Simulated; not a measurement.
# Electron–phonon scattering in TiOs in the Bh ordering, part 2 of 2

Each step names its level of theory.

So far, log mean phonon energy ħω_log (meV): step 6 (electron–phonon run: q 2×2×1, k 6×6×4, scattering 12×12×8) 17.2.

The structure was built from a prototype and need not be the compound's stable phase.

## (7) Coupling and resistivity: q 3×3×2, k 9×9×6, scattering 18×18×8

The next rung changes the q mesh, which sets the reach of the force constants and couplings; the k mesh of the density and its response; the scattering mesh, which samples the Fermi surface.

Contents of input.yaml:

```yaml
crystal:
  lattice:
    - [2.855336096, 0.0, 0.0]
    - [-1.427668048, 2.4727935955, 0.0]
    - [0.0, 0.0, 4.0832154042]
  atoms:
    - { symbol: Os, position: [0.3333333333, 0.6666666667, 0.25] }
    - { symbol: Ti, position: [0.6666666667, 0.3333333333, 0.75] }
kpoints:
  mp_grid: { grid: [9, 9, 6] }
hamiltonian:
  xc: lda
scf:
  occupations: { method: methfessel_paxton, width: 0.2 }
output:
  eigenvalues: true
phonons:
  method: dfpt
  qmesh: [3, 3, 2]
  temperatures: { t_max: 1000, t_step: 50 }
  qpath:
    path:
      - [[0.0, 0.0, 0.0], [0.5, 0.0, 0.0], [0.33333333, 0.33333333, 0.0], [0.0, 0.0, 0.0], [0.0, 0.0, 0.5], [0.5, 0.0, 0.5], [0.33333333, 0.33333333, 0.5], [0.0, 0.0, 0.5]]
      - [[0.5, 0.0, 0.5], [0.5, 0.0, 0.0]]
      - [[0.33333333, 0.33333333, 0.5], [0.33333333, 0.33333333, 0.0]]
    npoints: 10
  electrical_resistivity:
    mesh: [18, 18, 8]
    temperatures: [20.0, 50.0, 77.0, 100.0, 150.0, 200.0, 300.0, 400.0, 600.0, 800.0]
```

On the command line:

```
> dft run input.yaml --threads 4 --pin off --max-ram 8192MiB --backend cpu --events-out ev --progress --plain --runs-dir out
```

Wall time 40 s (4 threads of Intel Xeon Platinum 8488C (Sapphire Rapids), shared host); peak memory 0.7 GiB.

The run ended with an error.

The program's message: “electrical resistivity: the mode of lowest frequency at the wavevector [0.0000, 0.0000, -0.5000] is imaginary, -83.39 cm⁻¹ (written negative): the force constants describe an unstable lattice; relax t …”

The run stops because a mode is imaginary on the scattering mesh, where no scattering rate is defined; denser k meshes, other smearings and, between solved wavevectors, finer q meshes show whether the instability is real.

## (8) Coupling and resistivity, another input

A variant of the input.

This step: DFT LDA+U, scalar-relativistic, plane waves, PAW.

input.yaml, the sections that differ from step 7:

```yaml
kpoints:
  mp_grid: { grid: [6, 6, 4] }
hamiltonian:
  xc: lda
  hubbard: { sites: [{ species: Ti, l: d, u_eff: 4.0 }] }
scf:
  occupations: { method: methfessel_paxton, width: 0.2 }
  max_iter: 80
phonons:
  method: dfpt
  qmesh: [2, 2, 1]
  temperatures: { t_max: 1000, t_step: 50 }
  qpath:
    path:
      - [[0.0, 0.0, 0.0], [0.5, 0.0, 0.0], [0.33333333, 0.33333333, 0.0], [0.0, 0.0, 0.0], [0.0, 0.0, 0.5], [0.5, 0.0, 0.5], [0.33333333, 0.33333333, 0.5], [0.0, 0.0, 0.5]]
      - [[0.5, 0.0, 0.5], [0.5, 0.0, 0.0]]
      - [[0.33333333, 0.33333333, 0.5], [0.33333333, 0.33333333, 0.0]]
    npoints: 10
  electrical_resistivity:
    mesh: [12, 12, 8]
    temperatures: [20.0, 50.0, 77.0, 100.0, 150.0, 200.0, 300.0, 400.0, 600.0, 800.0]
  electron_occupations: "off"
# crystal, output: as in step 7
```

It took 0.03 s on 4 threads; peak memory 0.044 GiB.

The program refused the input before any cycle.

The program's message: “Error: phonons.electrical_resistivity / phonons.superconductivity / phonons.carrier_mobility with hamiltonian.hubbard — the change of the Hubbard potential with a displacement is not formed, and the c …”

The change that led to it: U = true.

## (9) Electron–phonon run: mass of Os set to 95.115 u

In the harmonic theory a mass change moves the frequencies and leaves λ of an element unchanged.

This step: DFT LDA, scalar-relativistic, plane waves, PAW.

input.yaml, as its differences from that of step 8:

```diff
@@ -12,6 +12,4 @@
   xc: lda
-  hubbard: { sites: [{ species: Ti, l: d, u_eff: 4.0 }] }
 scf:
   occupations: { method: methfessel_paxton, width: 0.2 }
-  max_iter: 80
 output:
@@ -32 +30,2 @@
   electron_occupations: "off"
+  masses: [{ species: Os, mass: 95.115 }]
```

It took 30 s on 4 threads; peak memory 0.66 GiB; 1.8 min of CPU time.

This step gave:

| Item | Value |
| --- | --- |
| zero point energy | 0.06610 eV/cell |
| highest frequency, solved or plainly interpolated | 326.2 cm⁻¹ |
| Debye temperature (second moment) | 350 K |
| resistivity at 300 K | 39.59 μΩ cm, mean of the axes |
| log mean phonon energy ħω_log | 20.08 meV |
| second-moment phonon energy ħω₂ | 22.35 meV, from the broadened α²F curve |
| coupling λ by branch | 0.183, 0.223, 0.185, 0.153, 0.173, 0.122 (branches by rank of frequency) |

Some points of the scattering mesh along the symmetry lines, up to three branches each (those of largest λ), at most 39 rows; the frequencies are those of the scattering step, which can differ from the solved and plainly interpolated ones; single rows converge slowly. Mode couplings:

| q1 | q2 | q3 | branch | ħω (meV) | λ_q | half width (meV) |
| --- | --- | --- | --- | --- | --- | --- |
| 0.3333 | 0 | 0 | 2 | 13.06 | 0.375 | 0.188 |
| 0.3333 | 0 | 0 | 4 | 22.78 | 0.215 | 0.327 |
| 0.3333 | 0 | 0 | 6 | 36.43 | 0.305 | 1.19 |
| 0.3333 | 0.3333 | 0 | 1 | 18.26 | 0.539 | 0.528 |
| 0.3333 | 0.3333 | 0 | 3 | 18.99 | 0.376 | 0.398 |
| 0.3333 | 0.3333 | 0 | 5 | 33.87 | 0.541 | 1.82 |
| 0 | 0 | 0.125 | 3 | 6.37 | 0.0875 | 0.0105 |
| 0 | 0 | 0.125 | 4 | 22.25 | 0.174 | 0.253 |
| 0 | 0 | 0.125 | 5 | 22.25 | 0.174 | 0.253 |
| 0.0833 | 0 | 0.5 | 1 | 13.29 | 0.154 | 0.0798 |
| 0.0833 | 0 | 0.5 | 2 | 13.62 | 0.15 | 0.0819 |
| 0.0833 | 0 | 0.5 | 3 | 18.72 | 0.112 | 0.116 |
| 0.4167 | 0 | 0.5 | 1 | 15.61 | 0.134 | 0.0962 |
| 0.4167 | 0 | 0.5 | 2 | 19.18 | 0.196 | 0.212 |
| 0.4167 | 0 | 0.5 | 3 | 20.87 | 0.17 | 0.218 |
| 0.25 | 0.25 | 0.5 | 1 | 16.8 | 0.15 | 0.124 |
| 0.25 | 0.25 | 0.5 | 2 | 18.68 | 0.191 | 0.196 |
| 0.25 | 0.25 | 0.5 | 3 | 20.23 | 0.136 | 0.164 |
| 0.5 | 0 | 0.375 | 1 | 15.63 | 0.152 | 0.109 |
| 0.5 | 0 | 0.375 | 2 | 19.27 | 0.125 | 0.137 |
| 0.5 | 0 | 0.375 | 3 | 19.53 | 0.16 | 0.179 |
| 0.3333 | 0.3333 | 0.5 | 1 | 18.26 | 0.271 | 0.266 |
| 0.3333 | 0.3333 | 0.5 | 2 | 18.26 | 0.271 | 0.266 |
| 0.3333 | 0.3333 | 0.5 | 3 | 18.99 | 0.153 | 0.162 |
| 0.3333 | 0.3333 | 0 | 1 | 18.26 | 0.539 | 0.528 |
| 0.3333 | 0.3333 | 0 | 3 | 18.99 | 0.376 | 0.398 |
| 0.3333 | 0.3333 | 0 | 5 | 33.87 | 0.541 | 1.82 |

By its own test the run is not converged in the mesh. λ = 1.04 and 39.6 μΩ cm at 300 K, against 1.04 and 40.1 in the run with q 2×2×1, k 6×6×4, scattering 12×12×8 (+0.0 % and -1.2 %). The run's own test puts 38 % between its two finest meshes on the component of the resistivity at 300 K that moves most. By the run's own test λ moves by 8 % between its two finest scattering meshes.

## (10) Relaxing tightly for phonons (LDA+D4, PAW)

The cell is relaxed again with the dispersion correction, whose damping is borrowed from another functional; in a dense metal this tests the correction and need not improve the cell.

This step: DFT LDA+D4, scalar-relativistic, plane waves, PAW.

Contents of input.yaml:

```yaml
crystal:
  lattice:
    - [2.8556429527, 0.0, 0.0]
    - [-1.4278214764, 2.4730593411, 0.0]
    - [0.0, 0.0, 4.0830887957]
  atoms:
    - { symbol: Os, position: [0.3333333333, 0.6666666667, 0.25] }
    - { symbol: Ti, position: [0.6666666667, 0.3333333333, 0.75] }
kpoints:
  mp_grid: { grid: [12, 12, 8] }
hamiltonian:
  xc: lda
  dispersion: d4
scf:
  occupations: { method: methfessel_paxton, width: 0.2 }
output:
  forces: true
  stress: true
  eigenvalues: true
relax:
  adjacent_minimum: "off"
  f_tol: 0.001
  max_steps: 60
  cell: { stress_tol: 0.01 }
```

The job ended after 6 s (4 threads; peak memory 0.46 GiB; 21 s of CPU time).

The steps of the relaxation:

| step | energy less that of the first step (eV) | largest force component (eV/Å) | pressure (GPa) | volume (Å³) |
| --- | --- | --- | --- | --- |
| 1 | 0.0000 | 0.0000 | -5.10 | 28.84 |
| 2 | 0.0030 | 0.0000 | 6.16 | 27.62 |
| 3 | -0.0094 | 0.0000 | -0.24 | 28.28 |
| 4 | -0.0094 | 0.0000 | 0.00 | 28.26 |
| 5 | -0.0094 | 0.0000 | 0.00 | 28.26 |
| 6 | -0.0092 | 0.0000 | 0.00 | 28.26 |

The log counts 1 steps on a newly chosen plane-wave basis, not all of them marked here; energy and pressure can jump at such steps. Relaxation step 2 was tried and not accepted.

| conventional cell, symmetrised | before | after | change |
| --- | --- | --- | --- |
| a (Å) | 2.856 | 2.835 | -0.7 % |
| b (Å) | 2.856 | 2.835 | -0.7 % |
| c (Å) | 4.083 | 4.059 | -0.6 % |
| volume (Å³/atom) | 14.42 | 14.13 | -2.0 % |

The relaxed structure:

```cif
data_structure
_symmetry_space_group_name_H-M 'P 1'
_symmetry_Int_Tables_number 1
_cell_length_a 2.8355
_cell_length_b 2.8355
_cell_length_c 4.0590
_cell_angle_alpha 90.000
_cell_angle_beta 90.000
_cell_angle_gamma 120.000
_cell_volume 28.26
loop_
_atom_site_label
_atom_site_type_symbol
_atom_site_fract_x
_atom_site_fract_y
_atom_site_fract_z
_atom_site_occupancy
Os1 Os 0.33333 0.66667 0.25000 1
Ti2 Ti 0.66667 0.33333 0.75000 1
```

This step gave:

```
pressure        : -9.89e-4 GPa
volume per atom : 14.13 Å³
```

The largest force is now zero by symmetry and the largest stress component 0.0044 GPa, small enough for phonons.

## (11) Resistivity: D4 dispersion, shifted k mesh

A dispersion correction changes the cell and the soft modes.

Contents of input.yaml:

```yaml
crystal:
  lattice:
    - [2.835480104, 0.0, 0.0]
    - [-1.417740052, 2.455597802, 0.0]
    - [0.0, 0.0, 4.0590166682]
  atoms:
    - { symbol: Os, position: [0.3333333333, 0.6666666667, 0.25] }
    - { symbol: Ti, position: [0.6666666667, 0.3333333333, 0.75] }
kpoints:
  mp_grid: { grid: [6, 6, 4], shift: [0.5, 0.5, 0.5] }
hamiltonian:
  xc: lda
  dispersion: d4
scf:
  occupations: { method: methfessel_paxton, width: 0.2 }
output:
  eigenvalues: true
phonons:
  method: dfpt
  qmesh: [2, 2, 1]
  temperatures: { t_max: 1000, t_step: 50 }
  qpath:
    path:
      - [[0.0, 0.0, 0.0], [0.5, 0.0, 0.0], [0.33333333, 0.33333333, 0.0], [0.0, 0.0, 0.0], [0.0, 0.0, 0.5], [0.5, 0.0, 0.5], [0.33333333, 0.33333333, 0.5], [0.0, 0.0, 0.5]]
      - [[0.5, 0.0, 0.5], [0.5, 0.0, 0.0]]
      - [[0.33333333, 0.33333333, 0.5], [0.33333333, 0.33333333, 0.0]]
    npoints: 10
  electrical_resistivity:
    mesh: [12, 12, 8]
    temperatures: [20.0, 50.0, 77.0, 100.0, 150.0, 200.0, 300.0, 400.0, 600.0, 800.0]
  electron_occupations: "off"
```

Run time: 8.5 s. Hardware: 4 threads; peak memory 0.49 GiB.

The run ended with an error.

The program's message: “electrical resistivity: the mode of lowest frequency at the wavevector [0.2500, 0.2500, 0.0000] is imaginary, -86.38 cm⁻¹ (written negative): the force constants describe an unstable lattice; relax th …”

The run stops because a mode is imaginary on the scattering mesh, where no scattering rate is defined; denser k meshes, other smearings and, between solved wavevectors, finer q meshes show whether the instability is real.

## (12) The variants together

This step: DFT LDA, scalar-relativistic, plane waves, PAW.

Series, by row:

| run | change | level of theory | method | q mesh or supercell | k mesh | scattering mesh | smearing | volume (Å³/atom) | N(E_F) (states/eV/spin) | lambda | omega_log (meV) | rho 300 K (μΩ cm) | core-minutes | wall (s) |
| --- | --- | --- | --- | --- | --- | --- | --- | --- | --- | --- | --- | --- | --- | --- |
| a | - | LDA, scalar-relativistic, PAW | dfpt | 2x2x1 | 6x6x4 | 12x12x8 | methfessel_paxton 0.2 | 14.41 | 0.9357 | 1.04 | 17.21 | 40.06 | 1.8 | 29 |
| w0 | mass of Os set to 95.115 u | LDA, scalar-relativistic, PAW | dfpt | 2x2x1 | 6x6x4 | 12x12x8 | methfessel_paxton 0.2 | 14.41 | 0.9357 | 1.04 | 20.08 | 39.59 | 1.8 | 30 |

## (13) Outcome

* run: LDA, q 2×2×1, k 6×6×4, scattering 12×12×8
* coupling constant λ: 1.04
* log mean phonon energy ħω_log: 17.2 meV
* states at the Fermi level: 0.936 states/eV/spin/cell
* resistivity at 300 K: 38.1, 38.1, 44.0 μΩ cm (xx, yy, zz)
* Drude plasma energy: 5.92, 5.92, 5.20 eV (xx, yy, zz)
* resistivity times mean free path: 8.26, 8.26, 6.37 × 10⁻¹⁶ Ω m² (xx, yy, zz)
* change between its two finest scattering meshes: λ 8 %, resistivity at 300 K 38 %
* time of that run: 29 s

**Reading.** On the last rung that gave a resistivity at the base settings (q 2×2×1, k 6×6×4, scattering 12×12×8), TiOs in the Bh ordering has λ = 1.0 and a phonon-limited resistivity of 40.1 μΩ cm at 300 K. Twice the integral of α²F/ω over this curve gives λ = 1.0, half of it from below 19.7 meV. The coupling is strong (λ = 1.0), so phonons raise the electrons' mass at the Fermi surface by about 104 %. A run on finer meshes found an imaginary mode, so the lattice is likely unstable and these couplings and resistivities describe no stable crystal. At 800 K the mean free path from ρℓ/ρ falls to about 0.52 nm in the direction where it is shortest, a few atomic spacings, where real metals begin to saturate below the Boltzmann values. Values of ρ(T) under 50 K rest on the softest modes, mostly interpolated ones, and are the least sure of the table. The high-temperature form ρ = 2π k_B T λ_tr/(ħ ε₀ ω_p²) gives 40.1 μΩ cm along x at 300 K, against 38.1 from the Boltzmann equation. The three lowest branches give 49 % of λ. By the run's own test, which takes the component that moves most, the resistivity at 300 K moves by 38 % between its two finest scattering meshes, so it is not converged. The q mesh has a single point along one axis, so the branches along it come from the interpolation and are rough. On the same meshes, mass of Os set to 95.115 u moves λ from 1.04 to 1.04 and the resistivity at 300 K from 40.1 to 39.6 μΩ cm. Only scattering by harmonic phonons counts; impurities, grain boundaries and thermal expansion are left out. Spin–orbit coupling, left out here, matters for Os. The phonon runs are not spin-polarised. The structure was built by hand as an ordered model, and its stability against other phases was not tested.

[Logs are printed without paths, hosts, clocks, repeated set-up lines and the standing remarks that a program may print on its own settings, such as how far it seeks lower states.]

[Hosts, paths, dates, database ids (printed as entryN), source tags and the programs' standing remarks are cut or masked in the printed files.]
